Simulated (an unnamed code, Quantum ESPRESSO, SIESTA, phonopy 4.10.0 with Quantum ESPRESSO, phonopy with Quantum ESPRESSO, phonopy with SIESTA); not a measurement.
# Li3OF (Pm-3m): converging finite-displacement phonons

Which setting is enough for the force constants of Li3OF (Pm-3m)?

Main program and level: Quantum ESPRESSO 7.5; DFT LDA, plane waves, GBRV ultrasoft pseudopotentials (first level).

The structure was built from a prototype and need not be the compound's stable phase.

## Step 1: The structure

Symmetry: Pm-3m, No. 221, cubic system. The conventional cell has a = 4.104 Å, b = 4.104 Å, c = 4.104 Å, α = 90.00°, β = 90.00°, γ = 90.00°. Nearest to F lie 12 Li at 2.90 Å. O has 6 Li at 2.05 Å nearest. Li has 2 O at 2.05 Å nearest. Farther neighbours and most contacts between anions are not listed.

Coordinates:

```cif
data_structure
_symmetry_space_group_name_H-M 'P 1'
_symmetry_Int_Tables_number 1
_cell_length_a 4.1040
_cell_length_b 4.1040
_cell_length_c 4.1040
_cell_angle_alpha 90.000
_cell_angle_beta 90.000
_cell_angle_gamma 90.000
_cell_volume 69.12
loop_
_atom_site_label
_atom_site_type_symbol
_atom_site_fract_x
_atom_site_fract_y
_atom_site_fract_z
_atom_site_occupancy
F1 F 0.00000 0.00000 0.00000 1
O2 O 0.50000 0.50000 0.50000 1
Li3 Li 0.50000 0.50000 0.00000 1
Li4 Li 0.50000 0.00000 0.50000 1
Li5 Li 0.00000 0.50000 0.50000 1
```

## Step 2: A probe with smearing

A cheap run with smearing and empty bands tells whether the crystal has a gap, which sets the smearing width and the k meshes later on.

This step: DFT LDA, scalar-relativistic, plane waves, PAW; PAW set soft_1 (unnamed code).

input.yaml

```yaml
crystal:
  lattice:
    - [4.104, 0.0, 0.0]
    - [0.0, 4.104, 0.0]
    - [0.0, 0.0, 4.104]
  atoms:
    - { symbol: F, position: [0.0, 0.0, 0.0] }
    - { symbol: O, position: [0.5, 0.5, 0.5] }
    - { symbol: Li, position: [0.5, 0.5, 0.0] }
    - { symbol: Li, position: [0.5, 0.0, 0.5] }
    - { symbol: Li, position: [0.0, 0.5, 0.5] }
kpoints:
  mp_grid: { grid: [4, 4, 4] }
hamiltonian:
  xc: lda
  pseudopotentials: { kind: paw, paw: { folder: soft_1 }, xc_functional: pbe }
scf:
  occupations: { method: gaussian, width: 0.1 }
output:
  forces: true
  stress: true
  eigenvalues: true
```

On the command line:

```sh
> dft run input.yaml --threads 2 --pin off --max-ram 5120MiB --backend cpu --events-out ev --progress --plain --runs-dir out
```

Numbers of over 12 decimals in the logs are rounded to 6 here.

Log:

```text
Engine: dft, aarch64-unknown-linux-gnu
Pseudopotentials: kind: paw
Pseudopotential: F, paw, valence charge 7, recommended cutoff 420 eV (normal), soft_1/F.paw
Pseudopotential: O, paw, valence charge 6, recommended cutoff 420 eV (normal), soft_1/O.paw
Pseudopotential: Li, paw, valence charge 3, recommended cutoff 420 eV (normal), soft_1/Li.paw
Functional definition: SPW92
  exchange = slater_x
  correlation = pw_c
Crystal: 5 atoms, lattice volume = 69.123 Å³
Basis set: ecut = 420 eV, 1357 PW (Γ)
Bands: 16, of which v1, the nominal top of the filled ones, is band 11 counted from 1 (10 counted from 0)
Symmetry: 48 space group operations
Space group: Pm-3m (ITA 221), of the structure as read, at distance tolerance 4.1e-5 Å
k-points: 10 of 64
Non-local potential: F, projectors of the file, l = 0: 2, l = 1: 2, l = 2: 1
Non-local potential: O, projectors of the file, l = 0: 2, l = 1: 2, l = 2: 1
[...]
Σ components = -1958.210477   (vs F -1958.210477, Δ=0.00e0)
--- Forces (eV/Å), atoms counted from 1 ---
  atom   1  F     -0.00000000     0.00000000    -0.00000000
  atom   2  O      0.00000000     0.00000000     0.00000000
  atom   3  Li     0.00000000    -0.00000000    -0.00000000
  atom   4  Li     0.00000000    -0.00000000     0.00000000
  atom   5  Li     0.00000000    -0.00000000    -0.00000000
  max |Σ_I F_I| component: 1.38e-29 eV/Å
--- Stress (GPa, compression-positive) ---
      -12.756027       0.000000       0.000000
       -0.000000     -12.756027       0.000000
        0.000000       0.000000     -12.756027
  P = ⅓ Tr σ = -12.7560 GPa (-127.560 kbar)
--- Band table (eV; the first three rows and the last of 10) ---
  k-point 0: bands = [... 7 lower, -2.4482, -1.2372, -1.2372, -1.2372, 2.4954, 8.7316, 8.7316, 9.1012]
  k-point 1: bands = [... 7 lower, -2.3352, -1.4273, -1.2988, -1.2988, 3.2947, 7.0490, 8.4461, 9.0717]
  k-point 2: bands = [... 7 lower, -2.1997, -1.5585, -1.3830, -1.3830, 4.6940, 5.5114, 8.2048, 9.0971]
  k-point 9: bands = [... 7 lower, -2.5592, -1.0863, -1.0863, -1.0863, 5.5488, 5.5488, 5.5488, 9.3964]
[key lines of the parts left out:]
SCF converged after 7 iterations
Free energy (F): -1958.210477 eV
Fermi energy:    0.807630 eV
```

Elapsed: 0.51 s, on 2 threads of Arm Neoverse V1, shared host; peak memory 0.3 GiB; 0.9 s of CPU time.

Worked out from the results:

```
pressure          : -12.76 GPa
gap on the k-mesh : 3.381 eV
volume per atom   : 13.82 Å³
```

A gap of 3.4 eV opens on this mesh, so the crystal is taken as an insulator; the start stands at -13 GPa.

## Step 3: Relaxing the cell, Quantum ESPRESSO LDA

A level has its own equilibrium cell, which is sought here; levels that aren't relaxed below take the first one's cell. Plane waves with GBRV ultrasoft potentials: the basis doesn't move with the atoms and converges with the cutoff.

This step: DFT LDA, plane waves, GBRV ultrasoft pseudopotentials (Quantum ESPRESSO 7.5).

relax.py

```python
import os
import numpy as np
from ase.io import read, write
from ase.calculators.espresso import Espresso, EspressoProfile
from ase.constraints import FixSymmetry
from ase.optimize import BFGS
from ase.filters import FrechetCellFilter

def calculator(label):
    return Espresso(profile=EspressoProfile(command='mpirun -n 2 pw.x -nk 2', pseudo_dir=os.path.abspath('pseudo')), directory=label,
                    pseudopotentials={'F': 'F.upf', 'O': 'O.upf', 'Li': 'Li.upf'}, kpts=(6, 6, 6),
                    input_data=dict(ecutwfc=61.0, ecutrho=366.0, occupations='smearing', smearing='gaussian', degauss=0.002, conv_thr=1e-10,
                                    mixing_beta=0.7, electron_maxstep=200, tprnfor=True, tstress=True))

atoms = read('POSCAR')
atoms.set_constraint(FixSymmetry(atoms, symprec=1e-3))
atoms.calc = calculator('relax')
opt = BFGS(FrechetCellFilter(atoms), trajectory='relax.traj')
if not opt.run(fmax=0.002, steps=80):
    raise RuntimeError('relaxation not converged')
print('cell', atoms.cell.cellpar().round(4), 'volume per atom', round(atoms.get_volume() / len(atoms), 4))
```

POSCAR

```
F  O  Li
 1.0000000000000000
     4.1040000000000001    0.0000000000000000    0.0000000000000000
     0.0000000000000000    4.1040000000000001    0.0000000000000000
     0.0000000000000000    0.0000000000000000    4.1040000000000001
 F   O   Li 
   1   1   3
Direct
  0.0000000000000000  0.0000000000000000  0.0000000000000000
  0.5000000000000000  0.5000000000000000  0.5000000000000000
  0.5000000000000000  0.5000000000000000  0.0000000000000000
  0.5000000000000000  0.0000000000000000  0.5000000000000000
  0.0000000000000000  0.5000000000000000  0.5000000000000000
```

On the command line:

```sh
> python relax.py
```

Log:

```text
[clock times left out]
Step          Energy          fmax
BFGS:    0    -1688.869003        1.096244
BFGS:    1    -1688.920070        1.080760
BFGS:    2    -1689.500787        0.848138
BFGS:    3    -1689.920211        0.541465
BFGS:    4    -1690.129471        0.144209
BFGS:    5    -1690.142221        0.026095
BFGS:    6    -1690.142724        0.000947
cell [ 3.5842  3.5842  3.5842 90.     90.     90.    ] volume per atom 9.2089
```

The steps of the relaxation:

```
step  energy less that of the first step (eV)  volume (Å³)
   1                                   0.0000        69.12
   2                                  -0.0511        68.48
   3                                  -0.6318        60.73
   4                                  -1.0512        53.87
   5                                  -1.2605        47.77
   6                                  -1.2732        45.74
   7                                  -1.2737        46.04
```

```
     cell as run  before  after   change
           a (Å)   4.104  3.584  -12.7 %
           b (Å)   4.104  3.584  -12.7 %
           c (Å)   4.104  3.584  -12.7 %
volume (Å³/atom)   13.82   9.21  -33.4 %
```

The relaxed structure:

```
CELL_PARAMETERS angstrom
3.58420 0.00000 0.00000
0.00000 3.58420 0.00000
0.00000 0.00000 3.58420
ATOMIC_POSITIONS crystal
F 0.00000 0.00000 0.00000
O 0.50000 0.50000 0.50000
Li 0.50000 0.50000 0.00000
Li 0.50000 0.00000 0.50000
Li 0.00000 0.50000 0.50000
```

Worked out from the results:

```
volume per atom : 9.209 Å³
```

The cutoff is raised for this step, since the stress converges more slowly than the forces and a low one would shrink the cell.

## Step 4: Forces on displaced atoms, Quantum ESPRESSO LDA (own cell)

At the zone centre all cells move alike, so single atoms of the unit cell are moved, by 0.02 Å along the few directions that symmetry leaves unlike. A plane-wave run of another program serves as the yardstick of the series.

forces.py

```python
import os
import numpy as np
from ase.io import read, write
from ase.calculators.espresso import Espresso, EspressoProfile
from glob import glob

def calculator(label):
    return Espresso(profile=EspressoProfile(command='mpirun -n 2 pw.x -nk 2', pseudo_dir=os.path.abspath('pseudo')), directory=label,
                    pseudopotentials={'F': 'F.upf', 'O': 'O.upf', 'Li': 'Li.upf'}, kpts=(6, 6, 6),
                    input_data=dict(ecutwfc=45.0, ecutrho=270.0, occupations='smearing', smearing='gaussian', degauss=0.002, conv_thr=1e-10,
                                    mixing_beta=0.7, electron_maxstep=200, tprnfor=True, tstress=False))

forces = []
for name in sorted(glob('POSCAR-*')):
    atoms = read(name, format='vasp')
    atoms.calc = calculator(name.replace('POSCAR', 'disp'))
    forces.append(atoms.get_forces())
    print(name, 'energy', round(atoms.get_potential_energy(), 6), 'eV  largest force', round(float(abs(forces[-1]).max()), 5), 'eV/A', flush=True)
np.save('forces.npy', np.array(forces))
```

POSCAR

```
F  O  Li
 1.0000000000000000
     3.5841970000000010    0.0000000000000000    0.0000000000000000
     0.0000000000000000    3.5841970000000010    0.0000000000000000
     0.0000000000000000    0.0000000000000000    3.5841970000000010
 F   O   Li 
   1   1   3
Direct
  0.0000000000000000  0.0000000000000000  0.0000000000000000
  0.5000000000000000  0.5000000000000000  0.5000000000000000
  0.5000000000000000  0.5000000000000000  0.0000000000000000
  0.5000000000000000  0.0000000000000000  0.5000000000000000
  0.0000000000000000  0.5000000000000000  0.5000000000000000
```

displace.py

```python
import phonopy
from phonopy.interface.calculator import read_crystal_structure, write_supercells_with_displacements

cell, info = read_crystal_structure('POSCAR', interface_mode='vasp')
ph = phonopy.Phonopy(cell, supercell_matrix=[1, 1, 1], primitive_matrix='P')
ph.generate_displacements(distance=0.02)
write_supercells_with_displacements('vasp', ph.supercell, ph.supercells_with_displacements)
ph.save('phonopy_disp.yaml')
print(len(ph.supercells_with_displacements), 'displaced supercells of', len(ph.supercell), 'atoms')
```

On the command line:

```sh
> python displace.py
> python forces.py
```

Log:

```text
POSCAR-001 energy -1690.132525 eV  largest force 0.04606 eV/A
POSCAR-002 energy -1690.130044 eV  largest force 0.25808 eV/A
POSCAR-003 energy -1690.131196 eV  largest force 0.18762 eV/A
```

The largest force components lie between 0.046 and 0.26 eV/Å. The forces are taken at 45 Ry, well under the cutoff of the relaxation, so they carry a larger basis error.

## Step 5: Force constants by phonopy, Quantum ESPRESSO LDA (own cell)

Forces over shifts give the constants, symmetry fills in the rest, and the drift of the forces is removed so that the acoustic modes vanish at Γ.

phonons.py

```python
import numpy as np
import phonopy

ph = phonopy.load('phonopy_disp.yaml', produce_fc=False, is_nac=False)
f = np.load('forces.npy')
ph.forces = f - f.mean(axis=1, keepdims=True)
ph.produce_force_constants()
ph.symmetrize_force_constants()
ph.run_qpoints([[0, 0, 0]])
print('THz', np.round(ph.qpoints.frequencies[0], 3))
ph.set_irreps([0, 0, 0], degeneracy_tolerance=0.05)
ph.show_irreps()
```

On the command line:

```sh
> python phonons.py
```

Log:

```text
THz [-5.826 -5.826 -5.826 -2.448 -2.448 -2.448 -0.    -0.     0.    12.214
 12.214 12.214 24.25  24.25  24.25 ]

-------------------------------
  Irreducible representations
-------------------------------
q-point: [0. 0. 0.]
Point group: m-3m
Point group at q-point: m-3m

Original rotation matrices:

     1         2         3         4         5         6
 --------  --------  --------  --------  --------  --------
  1  0  0  -1  0  0   0 -1  0   0  1  0  -1  0  0   1  0  0
  0  1  0   0 -1  0   1  0  0  -1  0  0   0 -1  0   0  1  0
  0  0  1   0  0 -1   0  0  1   0  0 -1   0  0  1   0  0 -1

     7         8         9        10        11        12
 --------  --------  --------  --------  --------  --------
  0  1  0   0 -1  0   1  0  0  -1  0  0   0 -1  0   0  1  0
 -1  0  0   1  0  0   0 -1  0   0  1  0  -1  0  0   1  0  0
  0  0  1   0  0 -1   0  0 -1   0  0  1   0  0 -1   0  0  1

    13        14        15        16        17        18
 --------  --------  --------  --------  --------  --------
 -1  0  0   1  0  0   0  1  0   0 -1  0   0  0  1   0  0 -1
  0  1  0   0 -1  0   1  0  0  -1  0  0   1  0  0  -1  0  0
  0  0 -1   0  0  1   0  0 -1   0  0  1   0  1  0   0 -1  0

    19        20        21        22        23        24
 --------  --------  --------  --------  --------  --------
  0  0  1   0  0 -1   0  0  1   0  0 -1   0  0  1   0  0 -1
  0 -1  0   0  1  0  -1  0  0   1  0  0   0  1  0   0 -1  0
  1  0  0  -1  0  0   0 -1  0   0  1  0  -1  0  0   1  0  0

    25        26        27        28        29        30
 --------  --------  --------  --------  --------  --------
  0  0 -1   0  0  1   0  0 -1   0  0  1   0  0 -1   0  0  1
  1  0  0  -1  0  0   0 -1  0   0  1  0  -1  0  0   1  0  0
  0 -1  0   0  1  0  -1  0  0   1  0  0   0  1  0   0 -1  0

    31        32        33        34        35        36
 --------  --------  --------  --------  --------  --------
  0  0 -1   0  0  1   0  1  0   0 -1  0   1  0  0  -1  0  0
[...]
37        38        39        40        41        42
 --------  --------  --------  --------  --------  --------
[...]
43        44        45        46        47        48
 --------  --------  --------  --------  --------  --------
[...]
Transformation matrix:

 1.000  0.000  0.000
 0.000  1.000  0.000
 0.000  0.000  1.000

Rotation matrices after transformation matrix:

     E         i        C4        S4       C4^2       sgh
 --------  --------  --------  --------  --------  --------
[...]
C4        S4       C4^2       sgh       C2        sgd
 --------  --------  --------  --------  --------  --------
[...]
C4^2       sgh       C2        sgd       C3        S6
 --------  --------  --------  --------  --------  --------
[...]
C2        sgd       C3        S6        C4        S4
 --------  --------  --------  --------  --------  --------
[...]
C3        S6        C2        sgd       C3        S6
 --------  --------  --------  --------  --------  --------
[...]
C4        S4        C3        S6        C4        S4
 --------  --------  --------  --------  --------  --------
[...]
0  1  0   0 -1  0   0  0  1   0  0 -1   0  0  1   0  0 -1
  1  0  0  -1  0  0   1  0  0  -1  0  0   0 -1  0   0  1  0

    C3        S6        C2        sgd       C3        S6
 --------  --------  --------  --------  --------  --------
  0 -1  0   0  1  0  -1  0  0   1  0  0   0 -1  0   0  1  0
  0  0  1   0  0 -1   0  0  1   0  0 -1   0  0 -1   0  0  1
 -1  0  0   1  0  0   0  1  0   0 -1  0   1  0  0  -1  0  0

    C2        sgd       C3        S6        C4        S4
 --------  --------  --------  --------  --------  --------
 -1  0  0   1  0  0   0  1  0   0 -1  0   1  0  0  -1  0  0
  0  0 -1   0  0  1   0  0 -1   0  0  1   0  0 -1   0  0  1
  0 -1  0   0  1  0  -1  0  0   1  0  0   0  1  0   0 -1  0

Character table:

  1 (  -5.826): T1u
    ( 3,   0.0) ( 3, 180.0) ( 1,   0.0) ( 1, 180.0) ( 1, 180.0) ( 1,   0.0)
    ( 1,   0.0) ( 1, 180.0) ( 1, 180.0) ( 1,   0.0) ( 1, 180.0) ( 1,   0.0)
    ( 1, 180.0) ( 1,   0.0) ( 1, 180.0) ( 1,   0.0) ( 0,   0.0) ( 0,   0.0)
    ( 1, 180.0) ( 1,   0.0) ( 0,   0.0) ( 0,   0.0) ( 1,   0.0) ( 1, 180.0)
    ( 0,   0.0) ( 0,   0.0) ( 1, 180.0) ( 1,   0.0) ( 0,   0.0) ( 0,   0.0)
    ( 1,   0.0) ( 1, 180.0) ( 0,   0.0) ( 0,   0.0) ( 1,   0.0) ( 1, 180.0)
    ( 0,   0.0) ( 0,   0.0) ( 1, 180.0) ( 1,   0.0) ( 0,   0.0) ( 0,   0.0)
    ( 1, 180.0) ( 1,   0.0) ( 0,   0.0) ( 0,   0.0) ( 1,   0.0) ( 1, 180.0)

  4 (  -2.448): T2u
    ( 3,   0.0) ( 3, 180.0) ( 1, 180.0) ( 1,   0.0) ( 1, 180.0) ( 1,   0.0)
    ( 1, 180.0) ( 1,   0.0) ( 1, 180.0) ( 1,   0.0) ( 1,   0.0) ( 1, 180.0)
    ( 1, 180.0) ( 1,   0.0) ( 1,   0.0) ( 1, 180.0) ( 0,   0.0) ( 0,   0.0)
    ( 1,   0.0) ( 1, 180.0) ( 0,   0.0) ( 0,   0.0) ( 1, 180.0) ( 1,   0.0)
    ( 0,   0.0) ( 0,   0.0) ( 1,   0.0) ( 1, 180.0) ( 0,   0.0) ( 0,   0.0)
    ( 1, 180.0) ( 1,   0.0) ( 0,   0.0) ( 0,   0.0) ( 1, 180.0) ( 1,   0.0)
    ( 0,   0.0) ( 0,   0.0) ( 1,   0.0) ( 1, 180.0) ( 0,   0.0) ( 0,   0.0)
    ( 1,   0.0) ( 1, 180.0) ( 0,   0.0) ( 0,   0.0) ( 1, 180.0) ( 1,   0.0)

  7 (  -0.000): T1u
[...]
10 (  12.214): T1u
[...]
13 (  24.250): T1u
    ( 3,   0.0) ( 3, 180.0) ( 1,   0.0) ( 1, 180.0) ( 1, 180.0) ( 1,   0.0)
    ( 1,   0.0) ( 1, 180.0) ( 1, 180.0) ( 1,   0.0) ( 1, 180.0) ( 1,   0.0)
    ( 1, 180.0) ( 1,   0.0) ( 1, 180.0) ( 1,   0.0) ( 0,   0.0) ( 0,   0.0)
    ( 1, 180.0) ( 1,   0.0) ( 0,   0.0) ( 0,   0.0) ( 1,   0.0) ( 1, 180.0)
    ( 0,   0.0) ( 0,   0.0) ( 1, 180.0) ( 1,   0.0) ( 0,   0.0) ( 0,   0.0)
    ( 1,   0.0) ( 1, 180.0) ( 0,   0.0) ( 0,   0.0) ( 1,   0.0) ( 1, 180.0)
    ( 0,   0.0) ( 0,   0.0) ( 1, 180.0) ( 1,   0.0) ( 0,   0.0) ( 0,   0.0)
    ( 1, 180.0) ( 1,   0.0) ( 0,   0.0) ( 0,   0.0) ( 1,   0.0) ( 1, 180.0)
```

Numbers from this step:

* highest optical zone-centre mode (no LO-TO term): 808.9 cm⁻¹
* lowest optical zone-centre mode: -194.3 cm⁻¹

No LO-TO term; unit eigenvectors of the mass-weighted matrix. Modes at Γ, with each element's share of the kinetic energy (negative means imaginary):

```
mode  frequency (cm⁻¹)  symmetry  F %  O %  Li %
   1            -194.3       T1u   54    1    45
   2            -194.3       T1u   54    1    45
   3            -194.3       T1u   54    1    45
   4             -81.7       T2u    0    0   100
   5             -81.7       T2u    0    0   100
   6             -81.7       T2u    0    0   100
   7               0.0       T1u   34   29    37
   8               0.0       T1u   34   29    37
   9               0.0       T1u   34   29    37
  10             407.4       T1u   12   49    39
  11             407.4       T1u   12   49    39
  12             407.4       T1u   12   49    39
  13             808.9       T1u    0   21    79
  14             808.9       T1u    0   21    79
  15             808.9       T1u    0   21    79
```

Displacements in mode 3 (-194.3 cm⁻¹), the largest set to 1:
```
F1   0.00 -0.44  0.95
O2   0.00  0.06 -0.14
Li3  0.00  0.46 -0.29
Li4  0.00  0.13 -1.00
Li5  0.00  0.46 -1.00
```

Displacements in mode 15 (808.9 cm⁻¹), the largest set to 1:
```
F1   0.00  0.00  0.00
O2   0.00 -0.06 -0.34
Li3  0.00 -0.02  1.00
Li4  0.00  0.16 -0.10
Li5  0.00 -0.02 -0.10
```

The lowest optical mode at Γ is imaginary, 194i cm⁻¹.

## Step 6: Forces on displaced atoms, k mesh 8×8×8

Forces are sums over the zone, so the k mesh is scanned at a fixed cell. Strictly confined atomic orbitals (DZP) keep the basis small; forces then carry an error of the basis and a ripple from the real-space grid.

This step: DFT LDA, numerical atomic orbitals (DZP), PseudoDojo norm-conserving pseudopotentials converted to PSML (SIESTA 5.4.2).

forces.py

```python
import os
import numpy as np
from ase.io import read, write
from ase.units import Rydberg
from ase.calculators.siesta import Siesta
from ase.calculators.siesta.parameters import Species
from glob import glob

def calculator(label):
    return Siesta(label='siesta', directory=label, command='mpirun -n 2 siesta < PREFIX.fdf > PREFIX.out', xc='PW92', basis_set='DZP',
                  energy_shift=0.02 * Rydberg, mesh_cutoff=800 * Rydberg, spin='non-polarized', pseudo_path=os.path.abspath('pseudo'), symlink_pseudos=True,
                  species=[Species(symbol=e, basis_set='DZP', pseudopotential=e + '.psml') for e in ['F', 'O', 'Li']],
                  fdf_arguments={'kgrid.MonkhorstPack': ['8 0 0 0.0', '0 8 0 0.0', '0 0 8 0.0'], 'SCF.DM.Tolerance': 1e-6, 'MaxSCFIterations': 200, 'SCF.MustConverge': True,
                                 'ElectronicTemperature': '0.01 eV', 'SCF.Mixer.Weight': 0.2, 'SCF.Mixer.History': 8, 'Diag.ParallelOverK': True, 'PAO.Polarization.NonPerturbative': True,
                                 'Grid.CellSampling': ['0.5 0.5 0.0', '0.5 0.0 0.5', '0.0 0.5 0.5']})

forces = []
for name in sorted(glob('POSCAR-*')):
    atoms = read(name, format='vasp')
    atoms.calc = calculator(name.replace('POSCAR', 'disp'))
    forces.append(atoms.get_forces())
    print(name, 'energy', round(atoms.get_potential_energy(), 6), 'eV  largest force', round(float(abs(forces[-1]).max()), 5), 'eV/A', flush=True)
np.save('forces.npy', np.array(forces))
```

POSCAR is that of step 4.

displace.py is that of step 4.

On the command line:

```sh
> python displace.py
> python forces.py
```

Log:

```text
POSCAR-001 energy -1702.921214 eV  largest force 0.04044 eV/A
POSCAR-002 energy -1702.918571 eV  largest force 0.26089 eV/A
POSCAR-003 energy -1702.919846 eV  largest force 0.18768 eV/A
```

The largest force components lie between 0.040 and 0.26 eV/Å.

(Continued in part 2 of 3.)

[Host names and launcher messages were left out of these logs when they were recorded.]

[Logs are printed without paths, hosts, clocks, repeated set-up lines and the standing remarks that a program may print on its own settings, such as how far it seeks lower states.]

[Hosts, paths, dates, database ids (printed as entryN), source tags and the programs' standing remarks are cut or masked in the printed files.]
